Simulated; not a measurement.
## Te2W monolayer (1T): modes against uniaxial strain along a, the zigzag direction, with the width clamped

Aim: how do the optical modes of Te2W monolayer (1T) shift and split under this strain?

Main program and level: unnamed code; DFT LDA, scalar-relativistic, plane waves, PAW; PAW set soft_1.

### Step 1. Set-up

The cell holds 3 atoms: 1 W and 2 Te. Its edges and angles: a = 3.530 Å, b = 3.530 Å, c = 30.424 Å, α = 90.0°, β = 90.0°, γ = 120.0°. Vacuum lies along c. The height across the vacuum is the one that the program set for its solve, not the one typed.

### Step 2. A rough relaxation first

The start is far from rest, so a relaxation with loose tolerances brings it close first. The program lengthens the typed cell of 20.0 Å along the normal to 30.4 Å, as its cut-off of the electrostatics needs, and moves no atom.

The input, input.yaml:

```yaml
crystal:
  lattice:
    - [3.53, 0.0, 0.0]
    - [-1.765, 3.05707, 0.0]
    - [0.0, 0.0, 20.0]
  atoms:
    - { symbol: W, position: [0.0, 0.0, 0.5] }
    - { symbol: Te, position: [0.333333, 0.666667, 0.5828] }
    - { symbol: Te, position: [0.666667, 0.333333, 0.4172] }
  periodic: [true, true, false]
kpoints:
  mp_grid: { grid: [6, 6, 1] }
hamiltonian:
  xc: lda
  pseudopotentials: { kind: paw, paw: { folder: soft_1 }, xc_functional: pbe }
scf:
  occupations: { method: gaussian, width: 0.1 }
output:
  forces: true
  stress: true
  eigenvalues: true
relax:
  adjacent_minimum: "off"
  f_tol: 0.05
  max_steps: 80
  cell: { stress_2d_tol: 0.02 }
```

Launch:

```sh
$ dft run input.yaml --threads 4 --pin off --max-ram 16384MiB --backend cpu --events-out ev --progress --plain --runs-dir out
```

Numbers of over 12 decimals in the logs are rounded to 6 here.

The program printed:

```text
[...]
F+E_penalty+E_count = -23784.82160765 eV   max|allowed force component| = 8.976e-4 eV/Å   (the final SCF, on the basis selected at the relaxed cell)
  cell:  # Å, volume = 307.5658 Å³
    - [3.416611, 0.0, 0]
    - [-1.708305, 2.958872, 0]
    - [0, 0, 30.424]
  atoms:
    - { symbol: W, position: [0, 0, 0.328688] }
    - { symbol: Te, position: [0.333333, 0.666667, 0.389699] }
    - { symbol: Te, position: [0.666667, 0.333333, 0.267677] }
[key lines of the parts left out:]
SCF converged after 7 iterations
Free energy (F): -23784.821608 eV
Fermi energy:    -4.097239 eV
P = ½ c Tr σ = -0.0132 N/m
```

Run time: 7.3 s. Hardware: 4 threads of Arm Neoverse V2, shared host; peak memory 0.56 GiB; 26 s of CPU time.

Relaxation path:

```
step  energy less that of the first step (eV)  largest force component (eV/Å)  volume (Å³)
   1                                   0.0000                          2.0110       328.32
   2                                  -0.2289                          0.6631       329.89
   3                                  -0.3343                          0.1841       311.19
   4                                  -0.3393                          0.0223       306.95
   5                                  -0.3393                          0.0006       307.57
  6*                                  -0.3378                          0.0009       307.57
```

Relaxation steps marked * repeat the geometry before them on a plane-wave basis chosen anew for their cell, so energy and pressure can jump there.

The run keeps the 12 symmetry operations that it works with, so distortions that break them were not tested.

```
cell as run  before  after  change
      a (Å)   3.530  3.417  -3.2 %
      b (Å)   3.530  3.417  -3.2 %
```

The atoms that moved most (Å, along periodic axes as changes of fractional coordinates times the final cell, across vacuum about the mean position):

```
atom     dx     dy      dz  length
 Te3  0.000  0.000  -0.200   0.200
 Te2  0.000  0.000   0.200   0.200
```

Final coordinates:

```cif
data_structure
_symmetry_space_group_name_H-M 'P 1'
_symmetry_Int_Tables_number 1
_cell_length_a 3.4166
_cell_length_b 3.4166
_cell_length_c 30.4240
_cell_angle_alpha 90.000
_cell_angle_beta 90.000
_cell_angle_gamma 120.000
_cell_volume 307.57
loop_
_atom_site_label
_atom_site_type_symbol
_atom_site_fract_x
_atom_site_fract_y
_atom_site_fract_z
_atom_site_occupancy
W1 W 0.00000 0.00000 0.32869 1
Te2 Te 0.33333 0.66667 0.38970 1
Te3 Te 0.66667 0.33333 0.26768 1
```

Numbers from this step:

```yaml
gap_on_the_k_mesh: 0 eV
area_per_atom: 3.37 Å²
```

The relaxation ends with a largest force component of 9.0e-4 eV/Å.

### Step 3. Bringing the structure to rest

The cell and atoms are relaxed, since residual forces and stress would shift the frequencies.

The input, input.yaml:

```yaml
crystal:
  lattice:
    - [3.4166109534, 0.0, 0.0]
    - [-1.7083054767, 2.9588718805, 0.0]
    - [0.0, 0.0, 30.424]
  atoms:
    - { symbol: W, position: [0.0, 0.0, 0.328687878] }
    - { symbol: Te, position: [0.3333333333, 0.6666666667, 0.3896989849] }
    - { symbol: Te, position: [0.6666666667, 0.3333333333, 0.2676767711] }
  periodic: [true, true, false]
kpoints:
  mp_grid: { grid: [15, 15, 1] }
hamiltonian:
  xc: lda
  pseudopotentials: { kind: paw, paw: { folder: soft_1 }, xc_functional: pbe }
scf:
  occupations: { method: gaussian, width: 0.1 }
output:
  forces: true
  stress: true
  eigenvalues: true
  write_density: true
  write_potential: true
  elf: true
  volumetric_format: npy
relax:
  adjacent_minimum: "off"
  f_tol: 0.005
  max_steps: 80
  cell: { stress_2d_tol: 0.02 }
```

The program printed:

```text
[...]
Crystal: 3 atoms, lattice volume = 307.566 Å³
Basis set: ecut = 420 eV, 5981 PW (Γ)
Bands: 28, of which v1, the nominal top of the filled ones, is band 23 counted from 1 (22 counted from 0)
Symmetry: 12 space group operations
[...]
k-points: 27 of 225
[...]
SCF iter   1: F=—  HF=-23785.402847 eV  |F-HF|=—  |Δ(HF+E_count)|=         —  Δρ=1.50e-2  dr2=3.61e0  ethr=3.10e-3  ⟨swp⟩=16.9  Hψ=6096  notcnv=0
[...]
SCF iter   8: F=-23784.811543 eV  HF=-23784.811543 eV  |F-HF|=3.85e-9  |Δ(HF+E_count)|=   7.26e-8  Δρ=1.96e-6  dr2=1.18e-8  ethr=2.17e-10  ⟨swp⟩=23.3  Hψ=9529  notcnv=0
SCF 1 converged in 8 iterations: F = -23784.811543 eV  dr2 = 1.18e-8
[...]
relax step   1: F+E_penalty+E_count = -23784.81154330 eV  Δ(F+E_penalty+E_count) = +0.000e0 eV  max|allowed force component| = 6.938e-4 eV/Å  Δτ_max = 0.0000 Å  P = -0.061 N/m  Ω = 307.566 Å³  fix = [c, alpha, beta]  reactions: c -0.000 N/m  (8 SCF iters, dr2 threshold 1.00e-7 eV, accepted)
Crystal: 3 atoms, lattice volume = 307.126 Å³
[...]
SCF iter   6: F=-23784.811600 eV  HF=-23784.811600 eV  |F-HF|=8.37e-11  |Δ(HF+E_count)|=  6.91e-11  Δρ=7.55e-8  dr2=3.18e-11  ethr=2.57e-12  ⟨swp⟩=9.8  Hψ=5532  notcnv=0
SCF 2 converged in 6 iterations: F = -23784.811600 eV  dr2 = 3.18e-11
relax step   2: F+E_penalty+E_count = -23784.81159977 eV  Δ(F+E_penalty+E_count) = -5.647e-5 eV  max|allowed force component| = 1.619e-3 eV/Å  Δτ_max = 0.0010 Å  P = +0.018 N/m  Ω = 307.126 Å³  energy of the carried Pulay correction = +3.620e-5 eV  fix = [c, alpha, beta]  reactions: c +0.000 N/m  (6 SCF iters, dr2 threshold 4.97e-9 eV, accepted)
[...]
SCF iter   1: F=—  HF=-23784.811575 eV  |F-HF|=—  |Δ(HF+E_count)|=         —  Δρ=1.11e-6  dr2=1.44e-9  ethr=8.13e-8  ⟨swp⟩=6.9  Hψ=9502  notcnv=0
eigensolver tolerance schedule: the retry pair's looser diagonalisation over-reported the residual by 25884.99 of it (diagonalisation noise at 2.11 of the residual, at the tolerance the schedule requests for it); recorded, not acted on — ethr = c·dr2/N_el stays at c = 1.0e-1
SCF iter   2: F=—  HF=-23784.811566 eV  |F-HF|=—  |Δ(HF+E_count)|=   9.73e-6  Δρ=8.40e-7  dr2=3.05e-9  ethr=3.14e-12  ⟨swp⟩=7.0  Hψ=3250  notcnv=0
[...]
SCF iter   7: F=-23784.811566 eV  HF=-23784.811566 eV  |F-HF|=4.37e-11  |Δ(HF+E_count)|=  1.82e-11  Δρ=4.91e-9  dr2=2.78e-13  ethr=1.00e-12  ⟨swp⟩=7.0  Hψ=3317  notcnv=0
SCF 3 converged in 7 iterations: F = -23784.811566 eV  dr2 = 2.78e-13
relax step   3: F+E_penalty+E_count = -23784.81156574 eV  Δ(F+E_penalty+E_count) = +3.403e-5 eV  max|allowed force component| = 1.631e-3 eV/Å  Δτ_max = 0.0000 Å  P = +0.018 N/m  Ω = 307.126 Å³  fix = [c, alpha, beta]  reactions: c +0.000 N/m  stress off target by 1.84e-2 N/m on what of the cell is left free  SCF on the basis re-selected at this cell (its energy is not comparable with the rows above)  (7 SCF iters)
[...]
WARN: The output density's exchange-correlation potential varies sharply where the density is thin. Do not read a vacuum level from v_tot or v_xc, or from such a field of the output density. On a cell that repeats whose density bears no net charge and no dipole along the vacuum's axis use v_es (v_loc + v_h of the components); under efield.dipole_correction with no amplitude use v_es + v_field, which holds any externa [...]
SCF converged after 7 iterations
Free energy (F): -23784.811566 eV
[...]
Internal energy: -23784.809081 eV  (E = F + TS)
E sigma→0 (E₀):  -23784.810323 eV
Entropy (-TS):   -0.002485 eV (-0.828 meV/atom)
Fermi energy:    -4.253216 eV
[...]
--- Forces (eV/Å), atoms counted from 1 ---
  atom   1  W      0.00000000     0.00000000     0.00000000
  atom   2  Te     0.00000000     0.00000000     0.00163070
  atom   3  Te    -0.00000000     0.00000000    -0.00163070
  max |Σ_I F_I| component: 0.00e0 eV/Å
--- 2D stress c σ (N/m, compression-positive) ---
        0.018374       0.000000       0.000000
        0.000000       0.018374       0.000000
        0.000000       0.000000       0.000000
  P = ½ c Tr σ = 0.0184 N/m
--- Band table (eV; the first three rows and the last of 27) ---
  k-point 0: bands = [... 19 lower, -6.8537, -5.8462, -4.8999, -4.8999, -2.6950, -2.6950, -0.9052 (-0.9062°), -0.5682, ... 1 higher]
  k-point 1: bands = [... 19 lower, -6.7289, -5.8468, -5.0634, -5.0147, -3.0148, -2.6449, -0.7867 (-0.7877°), -0.7612, ... 1 higher]
  k-point 2: bands = [... 19 lower, -6.6562, -6.0059, -5.4701, -5.2559, -3.4980, -2.5947, -1.6070 (-1.6070°), -0.5859, ... 1 higher]
  k-point 26: bands = [... 19 lower, -8.4155, -7.6475, -7.6475, -4.0497, -4.0497, -3.4514, -1.3546, -1.3546, ... 1 higher]
  ° read free of the cell's end (the report's vacuum.weakly_bound_levels)
--- Relaxed structure (2 steps of the walk, 2 accepted, 1 SCFs on fresh bases) ---
[...]
cell:  # Å, volume = 307.1264 Å³
    - [3.414170, 0.0, 0]
    - [-1.707085, 2.956758, 0]
    - [0, 0, 30.424]
  atoms:
    - { symbol: W, position: [0, 0, 0.328688] }
    - { symbol: Te, position: [0.333333, 0.666667, 0.389732] }
    - { symbol: Te, position: [0.666667, 0.333333, 0.267644] }
```

Wall time 13 s (4 threads); peak memory 0.68 GiB; 50 s of CPU time.

Little changed from the start: no atom moved by 0.005 Å and no cell edge by 0.1 %.

Numbers from this step:

| Property | Result |
| --- | --- |
| area per atom | 3.365 Å² |

Electrostatic potential energy in the ac plane at fractional y = 0.333, with atoms of Te within 0.2 Å of it. With pseudopotentials it is smooth inside the atoms' cores, unlike the true potential.

Ten even steps from '_' (-19 eV) to '@' (0 eV), each cell a mean:
```
@@@@@@@@@@@@@@@@@@@@@@@@@@@@
@@@@@@@@@@@@@@@@@@@@@@@@@@@@
@@@@@@@@@@@@@@@@@@@@@@@@@@@@
@@@@@@@@@@@@@@@@@@@@@@@@@@@@
@@@@@@@@@@@@@@@@@@@@@@@@@@@@
@@@@@@@@@@@@@@@@@@@@@@@@@@@@
@@@@@@@@@@@@@@@@@@@@@@@@@@@@
@@@@@@@@@@@@@@@@@@@@@@@@@@@@
@@@@@@@@@@@@@@@@@@@@@@@@@@@@
@@@@@@@@@@@@@@@@@@@@@@@@@@@@
@@@@@@@@@@@@@@@@@@@@@@@@@@@@
@@@@@@@@@@@@@@@@@@@@@@@@@@@@
@@@@@@@@@@@@@@@@@@@@@@@@@@@@
%%%%%%%%%%@@@@@@@@@@@@@@@@@@
==::....--++##%%%%%%%%%%##**
++------==**##%%@@@@@@%%%%##
++==--==++++++++========++++
++##%%%%**::____==**++::____
%%@@@@@@@@%%##**++++++++**##
@@@@@@@@@@@@@@@@@@@@@@@@@@@@
@@@@@@@@@@@@@@@@@@@@@@@@@@@@
@@@@@@@@@@@@@@@@@@@@@@@@@@@@
@@@@@@@@@@@@@@@@@@@@@@@@@@@@
@@@@@@@@@@@@@@@@@@@@@@@@@@@@
```
Columns run along a (3.4 Å; values clipped at the 3rd and 97th percentile), rows up along c (30.4 Å). Atoms in or near the plane, at fractional coordinates: Te at (0.67, 0.27).

Valence density in the ac plane at fractional y = 0.333, with atoms of Te within 0.2 Å of it. It is the smooth field of the valence electrons, not physical close to the nuclei.

Values in e/Å³, 24 rows by 14 columns, each cell a mean:
```
 0  0  0  0  0  0  0  0  0  0  0  0  0  0
 0  0  0  0  0  0  0  0  0  0  0  0  0  0
 0  0  0  0  0  0  0  0  0  0  0  0  0  0
 0  0  0  0  0  0  0  0  0  0  0  0  0  0
 0  0  0  0  0  0  0  0  0  0  0  0  0  0
 0  0  0  0  0  0  0  0  0  0  0  0  0  0
 0  0  0  0  0  0  0  0  0  0  0  0  0  0
 0  0  0  0  0  0  0  0  0  0  0  0  0  0
 0  0  0  0  0  0  0  0  0  0  0  0  0  0
 0  0  0  0  0  0  0  0  0  0  0  0  0  0
 0  0  0  0  0  0  0  0  0  0  0  0  0  0
 0  0  0  0  0  0  0  0  0  0  0  0  0  0
 0  0  0  0  0  0  0  0  0  0  0  0  0  0
 0  0  0  0  0  0  0  0  0  0  0  0  0  0
 0  0  1  1  0  0  0  0  0  0  0  0  0  0
 0  0  1  0  0  0  0  0  0  0  0  0  0  0
 0  0  0  0  0  0  0  0  1  1  1  0  0  0
 0  0  0  0  0  0  1  4  8 11 10  5  2  1
 0  0  0  0  0  0  0  0  0  1  1  0  0  0
 0  0  0  0  0  0  0  0  0  0  0  0  0  0
 0  0  0  0  0  0  0  0  0  0  0  0  0  0
 0  0  0  0  0  0  0  0  0  0  0  0  0  0
 0  0  0  0  0  0  0  0  0  0  0  0  0  0
 0  0  0  0  0  0  0  0  0  0  0  0  0  0
```
Columns run along a (3.4 Å), rows up along c (30.4 Å). Atoms in or near the plane, at fractional coordinates: Te at (0.67, 0.27).

ELF in the ac plane at fractional y = 0.333, with atoms of Te within 0.2 Å of it. It is the smooth field of the valence electrons, not physical close to the nuclei.

Ten even steps from '0' (0.00) to '9' (0.73), each cell a mean:
```
00000000000000
00000000000000
00000000000000
00000000000000
00000000000000
00000000000000
00000000000000
00000000000000
00000000000000
00000000000000
00000000000000
00000000000000
00000000000000
67776531000124
77777763101246
44444443212234
43334455555555
75346763111256
52114799999998
00000123444321
00000000000000
00000000000000
00000000000000
00000000000000
```
Columns run along a (3.4 Å), rows up along c (30.4 Å). Atoms in or near the plane, at fractional coordinates: Te at (0.67, 0.27).

### Step 4. Tight relaxation

Phonons need small forces and stress, so the relaxation is finished with tight tolerances on 15×15×1 k points.

input.yaml, the sections that differ from step 3:

```yaml
crystal:
  lattice:
    - [3.4141695507, 0.0, 0.0]
    - [-1.7070847753, 2.9567575637, 0.0]
    - [0.0, 0.0, 30.424]
  atoms:
    - { symbol: W, position: [0.0, 0.0, 0.328687878] }
    - { symbol: Te, position: [0.3333333333, 0.6666666667, 0.3897318627] }
    - { symbol: Te, position: [0.6666666667, 0.3333333333, 0.2676438933] }
  periodic: [true, true, false]
scf:
  occupations: { method: methfessel_paxton, width: 0.2 }
relax:
  adjacent_minimum: "off"
  f_tol: 0.001
  max_steps: 60
  cell: { stress_2d_tol: 0.002 }
# kpoints, hamiltonian, output: as in step 3
```

The program printed:

```text
[...]
Crystal: 3 atoms, lattice volume = 307.126 Å³
Basis set: ecut = 420 eV, 5981 PW (Γ)
Bands: 28, of which v1, the nominal top of the filled ones, is band 23 counted from 1 (22 counted from 0)
Symmetry: 12 space group operations
[...]
k-points: 27 of 225
[...]
° read free of the cell's end (the report's vacuum.weakly_bound_levels)
--- Relaxed structure (3 steps of the walk, 3 accepted, 1 SCFs on fresh bases) ---
[...]
cell:  # Å, volume = 307.1653 Å³
    - [3.414386, -2.8869243390118083e-11, 0]
    - [-1.707193, 2.956945, 0]
    - [0, 0, 30.424]
  atoms:
    - { symbol: W, position: [0, 0, 0.328687878] }
    - { symbol: Te, position: [0.333333, 0.666667, 0.389729] }
    - { symbol: Te, position: [0.666667, 0.333333, 0.267647] }
[key lines of the parts left out:]
SCF converged after 8 iterations
Free energy (F): -23784.808285 eV
Fermi energy:    -4.238896 eV
P = ½ c Tr σ = 0.0001 N/m
```

Wall time 17 s (4 threads); peak memory 0.68 GiB; 64 s of CPU time.

Little changed from the start: no atom moved by 0.005 Å and no cell edge by 0.1 %.

Electrostatic potential energy in the ac plane at fractional y = 0.000, with atoms of W within 0.2 Å of it. With pseudopotentials it is smooth inside the atoms' cores, unlike the true potential.

Ten even steps from '_' (-20 eV) to '@' (0 eV), each cell a mean:
```
@@@@@@@@@@@@@@@@@@@@@@@@@@@@
@@@@@@@@@@@@@@@@@@@@@@@@@@@@
@@@@@@@@@@@@@@@@@@@@@@@@@@@@
@@@@@@@@@@@@@@@@@@@@@@@@@@@@
@@@@@@@@@@@@@@@@@@@@@@@@@@@@
@@@@@@@@@@@@@@@@@@@@@@@@@@@@
@@@@@@@@@@@@@@@@@@@@@@@@@@@@
@@@@@@@@@@@@@@@@@@@@@@@@@@@@
@@@@@@@@@@@@@@@@@@@@@@@@@@@@
@@@@@@@@@@@@@@@@@@@@@@@@@@@@
@@@@@@@@@@@@@@@@@@@@@@@@@@@@
@@@@@@@@@@@@@@@@@@@@@@@@@@@@
@@@@@@@@@@@@@@@@@@@@@@@@@@@@
@@@@@@@@@@%%%%%%%%%%@@@@@@@@
%%%%%%##**==::..::==**##%%%%
____..::==**######**--....__
______..==**######**--..____
%%%%%%##**==::..::==**##%%%%
@@@@@@@@@@%%%%%%%%%%@@@@@@@@
@@@@@@@@@@@@@@@@@@@@@@@@@@@@
@@@@@@@@@@@@@@@@@@@@@@@@@@@@
@@@@@@@@@@@@@@@@@@@@@@@@@@@@
@@@@@@@@@@@@@@@@@@@@@@@@@@@@
@@@@@@@@@@@@@@@@@@@@@@@@@@@@
```
Columns run along a (3.4 Å; values clipped at the 3rd and 97th percentile), rows up along c (30.4 Å). Atoms in or near the plane, at fractional coordinates: W at (0.00, 0.33).

Valence density in the ac plane at fractional y = 0.000, with atoms of W within 0.2 Å of it. It is the smooth field of the valence electrons, not physical close to the nuclei.

Values in e/Å³, 24 rows by 14 columns, each cell a mean:
```
0.0 0.0 0.0 0.0 0.0 0.0 0.0 0.0 0.0 0.0 0.0 0.0 0.0 0.0
0.0 0.0 0.0 0.0 0.0 0.0 0.0 0.0 0.0 0.0 0.0 0.0 0.0 0.0
0.0 0.0 0.0 0.0 0.0 0.0 0.0 0.0 0.0 0.0 0.0 0.0 0.0 0.0
0.0 0.0 0.0 0.0 0.0 0.0 0.0 0.0 0.0 0.0 0.0 0.0 0.0 0.0
0.0 0.0 0.0 0.0 0.0 0.0 0.0 0.0 0.0 0.0 0.0 0.0 0.0 0.0
0.0 0.0 0.0 0.0 0.0 0.0 0.0 0.0 0.0 0.0 0.0 0.0 0.0 0.0
0.0 0.0 0.0 0.0 0.0 0.0 0.0 0.0 0.0 0.0 0.0 0.0 0.0 0.0
0.0 0.0 0.0 0.0 0.0 0.0 0.0 0.0 0.0 0.0 0.0 0.0 0.0 0.0
0.0 0.0 0.0 0.0 0.0 0.0 0.0 0.0 0.0 0.0 0.0 0.0 0.0 0.0
0.0 0.0 0.0 0.0 0.0 0.0 0.0 0.0 0.0 0.0 0.0 0.0 0.0 0.0
0.0 0.0 0.0 0.0 0.0 0.0 0.0 0.0 0.0 0.0 0.0 0.0 0.0 0.0
0.0 0.0 0.0 0.0 0.0 0.0 0.0 0.0 0.0 0.0 0.0 0.0 0.0 0.0
0.0 0.0 0.0 0.0 0.0 0.0 0.0 0.0 0.0 0.0 0.0 0.0 0.0 0.0
0.0 0.0 0.0 0.0 0.1 0.1 0.1 0.1 0.1 0.1 0.1 0.0 0.0 0.0
0.1 0.1 0.2 0.2 0.3 0.4 0.5 0.5 0.5 0.4 0.3 0.2 0.2 0.1
3.0 2.7 1.9 0.9 0.4 0.3 0.3 0.3 0.3 0.3 0.5 1.1 2.1 2.8
3.3 3.1 2.2 1.0 0.5 0.3 0.3 0.3 0.3 0.3 0.5 1.3 2.4 3.2
0.2 0.2 0.2 0.2 0.3 0.4 0.5 0.5 0.5 0.4 0.3 0.2 0.2 0.2
0.0 0.0 0.0 0.1 0.1 0.1 0.1 0.1 0.1 0.1 0.1 0.1 0.0 0.0
0.0 0.0 0.0 0.0 0.0 0.0 0.0 0.0 0.0 0.0 0.0 0.0 0.0 0.0
0.0 0.0 0.0 0.0 0.0 0.0 0.0 0.0 0.0 0.0 0.0 0.0 0.0 0.0
0.0 0.0 0.0 0.0 0.0 0.0 0.0 0.0 0.0 0.0 0.0 0.0 0.0 0.0
0.0 0.0 0.0 0.0 0.0 0.0 0.0 0.0 0.0 0.0 0.0 0.0 0.0 0.0
0.0 0.0 0.0 0.0 0.0 0.0 0.0 0.0 0.0 0.0 0.0 0.0 0.0 0.0
```
Columns run along a (3.4 Å), rows up along c (30.4 Å). Atoms in or near the plane, at fractional coordinates: W at (0.00, 0.33).

ELF in the ac plane at fractional y = 0.000, with atoms of W within 0.2 Å of it. It is the smooth field of the valence electrons, not physical close to the nuclei.

Ten even steps from '_' (0.00) to '@' (0.61), each cell a mean:
```
____________________________
____________________________
____________________________
____________________________
____________________________
____________________________
____________________________
____________________________
____________________________
____________________________
____________________________
____________________________
____________......__________
____..::++##@@@@@@##==::..__
::--++##%%%%%%%%%%@@%%**==--
**####**++**######**++**####
**##%%**++++####**++++##%%##
::--++##%%%%%%%%%%%%%%##==--
____..--**%%@@@@@@%%++::..__
____________......__________
____________________________
____________________________
____________________________
____________________________
```
Columns run along a (3.4 Å), rows up along c (30.4 Å). Atoms in or near the plane, at fractional coordinates: W at (0.00, 0.33).

The largest force component left is 0.27 meV/Å, within the tolerances set.

[end of part 1 of 3]

[Logs are printed without paths, hosts, clocks, repeated set-up lines and the standing remarks that a program may print on its own settings, such as how far it seeks lower states.]

[Hosts, paths, dates, database ids (printed as entryN), source tags and the programs' standing remarks are cut or masked in the printed files.]
